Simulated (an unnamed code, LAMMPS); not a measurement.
# Glassy 77SiO2-6B2O3-8CaO-8MgO (mol %) (142 atoms): cheaper and dearer calculations compared, part 3 of 3

Aim: see how far forces, energy, pressure and gap of glassy 77SiO2-6B2O3-8CaO-8MgO (mol %) (142 atoms) move when the settings change, and what each change costs. A setting counts as converged where the r.m.s. difference of forces stays under 1 % of the r.m.s. force.

unnamed code; Kohn-Sham DFT, PBE, PAW (set soft_2), plane waves.

The cell: 37 Si, 6 B, 4 Ca, 4 Mg and 91 O. The quench rate of 300 K/ps far exceeds what a furnace or splat quench reaches. The starting topology of bonds comes from the classical model. Sampling is at Γ alone, for a cell whose shortest periodic width is 12 Å.

So far. Step 6 (Cutoff 500 eV): Forces differ from the reference by 0.68 meV/Å r.m.s., 0.063 % of their size, well within a tolerance of 1 %; the energy by -3.3 meV/atom. Step 7 (Functional r2SCAN (500 eV)): Forces differ from the reference by 156 meV/Å r.m.s., 14 % of their size; the pressure by -4.8 GPa and the gap by +0.50 eV. It took 57 s and 10 cycles; the reference's time can't be set against it, since the two runs asked for unlike analyses.

### Step 8. Another setting: accuracy = "high" and scf.n_extra_bands = 8

Changed here: accuracy = "high" and scf.n_extra_bands = 8.

This step: Kohn-Sham DFT, PBE, PAW (set soft_2), plane waves (unnamed code).

The input, input.yaml:

```yaml
crystal:
  lattice:
    - [12.28925, 0.0, 0.0]
    - [0.0, 12.28925, 0.0]
    - [0.0, 0.0, 12.28925]
  atoms:
    [... the 142 atom lines of step 3 ...]
kpoints:
  mp_grid: { grid: [1, 1, 1] }
hamiltonian:
  xc: pbe
scf:
  occupations: { method: fixed }
  n_extra_bands: 8
output:
  forces: true
  stress: true
  populations: true
  dos:
    method: { smearing: { sigma: 0.08 } }
    de: 0.1
    projected: { site_lists: { B: [B], Ca: [Ca], Mg: [Mg], O: [O], Si: [Si] } }
  eigenvalues: true
accuracy: high
```

Launch:

```
dft run input.yaml --threads 4 --pin off --max-ram 8192MiB --backend cpu --events-out ev --progress --plain --runs-dir out
```

Numbers of over 12 decimals in the logs are rounded to 6 here.

Output:

```text
[...]
Crystal: 142 atoms, lattice volume = 1855.992 Å³
Basis set: ecut = 420 eV, 36257 PW (Γ), exchange–correlation on 192×192×192 points (8 copies of the dense FFT grid, shifted against one another)
Bands: 404, of which v1, the nominal top of the filled ones, is band 396 counted from 1 (395 counted from 0)
Symmetry: 1 space group operations
[...]
k-points: 1
[...]
SCF iter   1: F=—  HF=-91201.711498 eV  |F-HF|=—  |Δ(HF+E_count)|=         —  Δρ=2.46e-3  dr2=1.27e-1  ethr=1.77e-3  ⟨swp⟩=8.0  Hψ=1810  notcnv=0  defer=6
[...]
SCF iter  11: F=—  HF=-91201.722056 eV  |F-HF|=—  |Δ(HF+E_count)|=  9.60e-10  Δρ=6.09e-7  dr2=7.16e-9  ethr=7.43e-12  ⟨swp⟩=3.0  Hψ=777  notcnv=0
SCF iter  12: F=-91201.722056 eV  HF=-91201.722056 eV  |F-HF|=3.93e-10  |Δ(HF+E_count)|=   1.70e-9  Δρ=2.20e-7  dr2=1.22e-9  ethr=1.00e-12  ⟨swp⟩=5.0  Hψ=1577  notcnv=0
SCF 1 converged in 12 iterations: F = -91201.722056 eV  dr2 = 1.22e-9
[...]
SCF converged after 12 iterations
Free energy (F): -91201.722056 eV
[...]
Internal energy: -91201.722056 eV  (E = F + TS)
E sigma→0 (E₀):  -91201.722056 eV
Fermi energy:    4.217890 eV
[...]
Σ components = -91201.722056   (vs F -91201.722056, Δ=0.00e0)
--- Forces (eV/Å), atoms counted from 1 ---
  atom   1  Si    -0.13801568    -0.50725149     3.37224618
  atom   2  Si     1.48048563    -0.16607283     2.67474277
  atom   3  Si    -1.43564137    -2.27445655    -1.07423026
  atom   4  Si     0.04207073    -0.22120476    -2.92943389
[...]
atom 142  O     -0.27271142     0.38428869    -0.44733424
  max |Σ_I F_I| component: 7.49e-6 eV/Å
--- Stress (GPa, compression-positive) ---
       -0.117629       0.444234       0.670426
        0.444237       0.120886      -0.404600
        0.670427      -0.404596       1.036425
  P = ⅓ Tr σ = 0.3466 GPa (3.466 kbar)
--- Band table (eV) ---
[...]
--- Löwdin populations: 142 sites ---
  site symbol       q [e]
     0     Si      2.2497
     1     Si      2.2565
     2     Si      2.2389
[...]
141      O      6.8493
  spilling = 0.012890 (of n_electrons = 792.000000)
```

It took 26 s on 4 threads of Intel Xeon Platinum 8488C (Sapphire Rapids), shared host; peak memory 2.8 GiB.

Forces differ from the reference by 0.013 meV/Å r.m.s., 0.0012 % of their size, well within a tolerance of 1 %.

### Step 9. Cost against change

Each row is set against the plane-wave reference (Kohn-Sham DFT, PBE, PAW (set soft_2), plane waves; r.m.s. force component 1.08 eV/Å). Energies are set beside the reference only for runs with its functional, potentials and electron count. The program adds a Pulay correction for the finite basis to its stress, so pressure follows the cutoff otherwise than in a code without one. Times are for 4 threads of Intel Xeon Platinum 8488C (Sapphire Rapids), shared host. The reference's time includes ELF and grids, which some other runs skip.

```tsv
run	Δ force, r.m.s. (meV/Å)	share of r.m.s. force (%)	Δ energy (meV/atom)	Δ pressure (GPa)	Δ gap (eV)	cycles	time	host memory (GiB)
reference	-	-	-	-	-	9	36 s	3.0
charge +1 (smearing 0.025 eV, spin polarised)	180	16.6	-	-	-	44	2 min	5.0
functional LDA	176	16.2	-	-7.06	-0.137	10	26 s	2.8
cutoff 500 eV	0.684	0.063	-3.34	0.0172	7.0e-4	9	33 s	3.6
functional r2SCAN (500 eV)	156	14.4	-	-4.85	0.502	10	57 s	5.5
accuracy = "high" and scf.n_extra_bands = 8	0.013	0.0012	0	0	0	12	26 s	2.8
```

### Step 10. What the reference run shows

The comparisons rest on this run, so its electronic structure is set out here.

Neighbours are counted within 2.08 Å (O-Si), 1.83 Å (O-B), 2.83 Å (O-Ca), 2.42 Å (O-Mg).

Length of the force by element and coordination:

```tsv
element	coordination	atoms	mean length of the force (eV/Å)	spread	least	most
B	all	6	2.39	0.544	1.64	3.20
B	3	5	2.38	0.596	1.64	3.20
B	4	1	2.45	0	2.45	2.45
Ca	all	4	1.27	0.608	0.507	2.03
Ca	4	2	0.690	0.182	0.507	0.872
Ca	5	1	1.68	0	1.68	1.68
Ca	6	1	2.03	0	2.03	2.03
Mg	all	4	1.23	0.618	0.507	1.85
Mg	4	3	1.47	0.527	0.727	1.85
Mg	5	1	0.507	0	0.507	0.507
O	all	91	1.27	0.712	0.189	3.98
O	2	70	1.27	0.765	0.189	3.98
O	3	21	1.27	0.493	0.434	2.25
Si	all	37	2.38	1.13	0.575	4.88
```

Löwdin charges by element and coordination (they lack the spilled electrons, 0.072 e an atom on average):

```tsv
element	coordination	atoms	mean charge (e)	spread	least	most
B	all	6	0.638	0.0339	0.574	0.673
B	3	5	0.651	0.0195	0.621	0.673
B	4	1	0.574	0	0.574	0.574
Ca	all	4	1.79	0.0092	1.77	1.80
Ca	4	2	1.78	0.0082	1.77	1.79
Ca	5	1	1.80	0	1.80	1.80
Ca	6	1	1.79	0	1.79	1.79
Mg	all	4	1.65	0.0055	1.64	1.66
Mg	4	3	1.65	0.0062	1.64	1.66
Mg	5	1	1.65	0	1.65	1.65
O	all	91	-0.791	0.120	-1.07	-0.568
O	2	70	-0.777	0.0992	-1.01	-0.568
O	3	21	-0.838	0.164	-1.07	-0.603
Si	all	37	1.75	0.0372	1.67	1.82
```

Density of states as counts of states in windows of 1 eV (from the Fermi level), total and the larger projections:

```tsv
from (eV)	to (eV)	total	O p	Si p
-14	-12	0.0	0.0	0.0
-12	-11	1.6	1.1	0.0
-11	-10	15.8	10.6	0.6
-10	-9	24.9	16.9	1.5
-9	-8	27.0	19.2	2.9
-8	-7	43.1	32.1	6.7
-7	-6	44.0	33.7	7.0
-6	-5	44.5	36.2	3.8
-5	-4	77.1	66.5	4.8
-4	-3	96.6	88.6	3.3
-3	-2	94.0	88.8	1.9
-2	-1	52.2	50.0	0.8
-1	0	24.2	22.9	0.6
0	1	1.1	1.0	0.0
1	2	0.0	0.0	0.0
2	3	0.8	0.0	0.0
3	4	4.9	0.3	0.4
4	5	23.8	2.3	3.2
```

With fixed occupations the program's Fermi level is the highest filled level; weight inside the gap is the broadening of levels at its edges.

Between -26 and -14 eV lie 206 more states.

The stored curve holds about 752 of the 792 electrons; the rest, give or take the few that broadening carries across the Fermi level, lie in deeper levels below its range.

The levels nearest the highest filled one (over half full), pooled over k-points and spins:

```tsv
level less the highest filled one (eV)	occupation
-0.484	2
-0.403	2
-0.314	2
-0.295	2
-0.124	2
0	2
3.02	0
3.73	0
3.99	0
4.04	0
4.36	0
4.47	0
```

Electrostatic potential energy in the bc plane at fractional x = 0.357, with atoms of Si and Ca and Mg and O within 0.2 Å of it. With pseudopotentials it is smooth inside the atoms' cores, unlike the true potential.

Values in eV, 13 rows by 16 columns, each cell a mean:
```
  5   7   9   0 -33 -22   5   9   8  -6 -17   6   8   7   6   5
  8   9   5 -18 -24 -13   6   9   8  -8 -20   6   7   3   0   4
  7   8   0 -27  -4   2   4   8   8   7   7   8   5 -15 -38 -11
  3  -3   7   7  -5 -35 -12   6   2 -14  -5 -11   3 -10 -30  -7
 -9  -8   7   8  -1 -24  -6   6  -9 -45 -25 -10   6   7   5   4
-44 -33   4   9   9   8   9   9   5  -3   2   8   9   9   0  -8
 -8  -3   7   8   8   9  10  10  10   8   9  10   9  10  10   6
  8   9   8  -2 -29   0   9  10   9   7   8  10  10   9   8   8
  5   9   8   4  -8   6  10  10  10   9   2   4   9   5 -15 -15
-12   0   2  -5   4   6  -1   8   9   9   6   2   1 -14 -36 -36
-22 -12 -18 -42  -5  -5 -33   1   8   7  -1  -2  -9 -32  -4   1
  4   5   2  -3   5   7   6   8   8  -4 -28   3   7   8   8   6
  0   4   8   4   4   6   9   9   7   0  -4   5   8   8   6   2
```
Columns run along b (12.3 Å; values clipped at the 3rd and 97th percentile), rows up along c (12.3 Å). Atoms in or near the plane, at fractional coordinates: Si at (0.04, 0.57), Si at (0.60, 0.65), Si at (0.93, 0.28), Ca at (0.90, 0.77), Mg at (0.34, 0.69), O at (0.83, 0.20), O at (0.27, 0.39), O at (0.63, 0.91), O at (0.04, 0.21), O at (0.21, 0.83).

ELF in the bc plane at fractional x = 0.357, with atoms of Si and Ca and Mg and O within 0.2 Å of it. It is the smooth field of the valence electrons, not physical close to the nuclei.

Ten even steps from '0' (0.00) to '9' (0.85), each cell a mean:
```
00000235642477641003788753000000000
00000013311256420026986985100000000
00001478973122100026987985100000000
00002896797310000002577741000267520
00002797897310000000011100001799982
15652257862110001001111357622899993
59996211202444014332214899961489851
58998400003434125664115999983012111
26885200000221013453113788861036653
31222100001122100113453224410279998
32125431001244200025886310000489998
21234431000012100025776310000257764
11111111465310000002332000000001100
00000026988851001100000000000000000
10000048967971012210025665200000122
20000026899840001100158998400011233
33320001454200100000048997202431111
88984000000157763000013552258995225
96795134301588897200011222697599338
98893243401697797201478862588798327
67761022100378874003898984148985113
11100134541012210003798984002441000
22101589973000000001478863000000001
32101578973235420001233321000000001
```
Columns run along b (12.3 Å), rows up along c (12.3 Å). Atoms in or near the plane, at fractional coordinates: Si at (0.04, 0.57), Si at (0.60, 0.65), Si at (0.93, 0.28), Ca at (0.90, 0.77), Mg at (0.34, 0.69), O at (0.83, 0.20), O at (0.27, 0.39), O at (0.63, 0.91), O at (0.04, 0.21), O at (0.21, 0.83).

Mean Löwdin charges: B +0.64, Ca +1.79, Mg +1.65, O -0.79, Si +1.75 e (they miss 1.3 % of the electrons, so they add up to more than the cell's charge).

### Step 11. Distances and neighbours

These statistics describe the geometry on which the runs were made.

Density 2.52 g/cm³, 13.07 Å³ an atom.

g(r), total and by pair (bins of 0.2 Å):

```tsv
r (Å)	total	O-O	O-Si	O-B	O-Ca	O-Mg	Si-Si
1.30	0.39	0.00	0.00	7.15	0.00	0.00	0.00
1.50	0.88	0.00	1.69	5.84	0.00	0.00	0.00
1.70	3.50	0.00	10.49	0.00	0.00	0.00	0.00
1.90	0.12	0.00	0.00	0.00	0.00	3.21	0.00
2.10	0.14	0.00	0.00	0.00	0.00	3.86	0.00
2.30	0.23	0.19	0.00	0.00	3.40	0.75	0.00
2.50	1.17	2.43	0.03	0.20	3.29	0.34	0.00
2.70	1.46	3.27	0.06	0.55	0.00	1.07	0.30
2.90	1.00	1.25	0.29	0.00	0.23	0.25	2.56
3.10	0.90	0.89	0.56	1.11	0.62	0.42	2.60
3.30	0.82	0.75	0.74	1.00	0.19	0.72	1.23
3.50	0.91	0.67	1.19	1.43	1.15	0.99	0.09
3.70	0.92	0.48	1.23	1.88	1.48	1.45	0.23
3.90	1.06	0.63	1.69	1.50	1.20	0.82	0.42
4.10	1.10	0.68	1.72	1.29	0.72	0.72	1.03
4.30	1.08	0.86	1.50	0.52	0.98	1.64	0.64
4.50	0.90	0.97	0.59	0.67	1.00	2.21	1.56
4.70	1.11	1.33	0.77	1.10	1.29	1.02	1.62
4.90	0.98	1.25	0.63	0.72	1.19	0.85	1.08
5.10	1.06	1.42	0.76	0.36	1.35	0.62	0.83
5.30	1.02	1.18	0.87	1.29	0.73	0.65	1.27
5.50	1.05	1.09	0.98	1.16	1.07	0.54	1.21
5.70	0.99	0.80	1.23	1.04	0.86	0.80	1.06
5.90	0.97	0.89	1.09	0.90	1.05	0.70	0.94
```

Bonds by pair of elements; cutoffs follow the first minimum of g(r), held within bounds set by covalent radii, and pairs that aren't listed don't count as bonded:

```tsv
pair A-B	cutoff (Å)	bonds	mean length (Å)	spread (Å)	shortest (Å)	B about A	A about B
O-Si	2.08	148	1.64	0.032	1.54	1.63	4
O-B	1.83	19	1.42	0.045	1.38	0.209	3.17
O-Ca	2.83	19	2.41	0.098	2.26	0.209	4.75
O-Mg	2.42	17	2.06	0.147	1.9	0.187	4.25
```

How many atoms have how many bonded neighbours:

```tsv
element	mean	2	3	4	5	6
B	3.17	0	5	1	0	0
Ca	4.75	0	0	2	1	1
Mg	4.25	0	0	3	1	0
O	2.23	70	21	0	0	0
Si	4	0	0	37	0	0
```

Bond angles (no mean is given where the spread exceeds 20°):

```tsv
angle	count	mean (°)	spread (°)
O-Si-O	222	109	7.3
Si-O-Si	57	139	15.4
O-Ca-O	37	-	-
O-Mg-O	28	-	-
Ca-O-Si	23	-	-
```

Oxygen atoms by the number of network formers (Si, P, Ge, B, Al, As, Ga) bound to them:

```tsv
network formers bound to O	O atoms	per cent
0	0	0
1	15	16.5
2	76	83.5
```

Network units: each former by its oxygen neighbours and how many of them bridge to another former:

```tsv
former	O neighbours	bridging O	atoms
Si	4	3	15
Si	4	4	22
B	3	3	5
B	4	4	1
```

Bond length by coordination (bonds to H left out):

```tsv
element	coordination	atoms	mean bond length (Å)
B	3	5	1.40
B	4	1	1.48
Ca	4	2	2.41
Ca	5	1	2.40
Ca	6	1	2.42
Mg	4	3	2.06
Mg	5	1	2.07
O	2	70	1.64
O	3	21	1.90
```

Rings of the network by King's shortest-path rule, up to 12 atoms, one path for each pair of neighbours; H, halogens, alkali and alkaline-earth atoms are left out, and the last column divides by all other atoms, bonded or not:

```tsv
ring size (atoms)	rings	per network atom
6	1	0.007
8	6	0.045
10	6	0.045
12	12	0.09
```

Counting bonds as in the table, 83 % of B atoms have 3, 50 % of Ca atoms have 4, 75 % of Mg atoms have 4 and 77 % of O atoms have 2 bonded neighbours. The O-Si-O angle averages 109° with a spread of 7°. 84 % of the oxygens bridge two formers (Si and B) and 16 % are non-bridging. The commonest Si unit has 4 oxygens, 4 of them shared with other formers (22 of 37 atoms). Rings of 12 atoms are the most common (48 % of those counted); sizes run from 6 to 12, where the search stops.

Local excerpt of 10 atoms (numbers count through the whole input) about O68, picked at random; x, y, z are measured from there.

```tsv
atom	x	y	z	distance (Å)	bonds	Löwdin charge (e)	Fx	Fy	Fz (eV/Å)
O68	0.00	0.00	0.00	0.00	3	-0.83	1.06	0.28	0.42
Si16	1.11	1.21	-0.29	1.67	4	1.71	0.86	0.34	0.57
Si34	-1.64	-0.03	0.32	1.67	4	1.74	-0.43	-0.69	-0.93
Mg49	0.89	-1.92	0.17	2.13	4	1.66	-0.15	-0.75	-1.67
O138	-1.81	1.42	1.13	2.56	2	-0.77	-0.70	1.07	-0.40
O130	-2.26	-0.35	-1.16	2.57	2	-0.80	-0.70	1.54	-0.39
O64	-1.01	-2.36	-0.33	2.59	2	-0.99	0.10	-0.09	0.45
O80	2.34	0.86	0.79	2.62	2	-0.78	-0.62	-0.32	-0.20
O54	0.55	2.65	0.11	2.71	3	-1.05	-0.78	1.64	0.09
O106	1.84	1.28	-1.70	2.82	2	-0.78	-0.23	0.09	-1.49
```

The column of bonds counts only the pairs O-Si within 2.08 Å, O-B within 1.83 Å, O-Ca within 2.83 Å, O-Mg within 2.42 Å; other neighbours, such as metal atoms beside each other in a compound, aren't counted, and periodic images can show an atom twice.

### Step 12. Results

```
free energy per atom                             : -642.2656 eV/atom
pressure                                         : 0.3466 GPa
r.m.s. force component                           : 1.084 eV/Å
gap (highest filled to lowest empty level) : 3.016 eV
wall time of the 6 DFT runs                      : 5 min
```

Tightening the reference moves its forces by 0.063 % with a cutoff of 500 eV, within the tolerance. No finished run tests a denser k-mesh on its own, so convergence there is open. Of the other numerical variants, accuracy = "high" and scf.n_extra_bands = 8 (0.0012 %) stays within 1 % of the reference. Among the changes of functional, dispersion, potentials or spin set against this reference, functional LDA moves the forces most, by 176 meV/Å r.m.s. (16 %).

In the run with charge +1 (smearing 0.025 eV, spin polarised): the cell holds a total moment of 0.996 μB. In the reference run: between filled and empty levels lie 3.02 eV (at Γ alone); a semilocal functional tends to put such gaps too low. In a disordered cell it changes from sample to sample, and tail or defect levels can set it. Counting bonds as in the table, 83 % of B atoms have 3, 50 % of Ca atoms have 4, 75 % of Mg atoms have 4 and 77 % of O atoms have 2 bonded neighbours. 84 % of the oxygens bridge two formers (Si and B) and 16 % are non-bridging.

**Limits.** In the spin-polarised runs the search for a state of lower energy was switched off. The force components of 1.1 eV/Å r.m.s. hold both thermal displacement and the mismatch between the potential that made the cell and DFT. The pressure of a single frame lacks the kinetic term. Charged cells carry a uniform neutralising background, with no correction for images.

[Logs are printed without paths, hosts, clocks, repeated set-up lines and the standing remarks that a program may print on its own settings, such as how far it seeks lower states.]

[Hosts, paths, dates, database ids (printed as entryN), source tags and the programs' standing remarks are cut or masked in the printed files.]
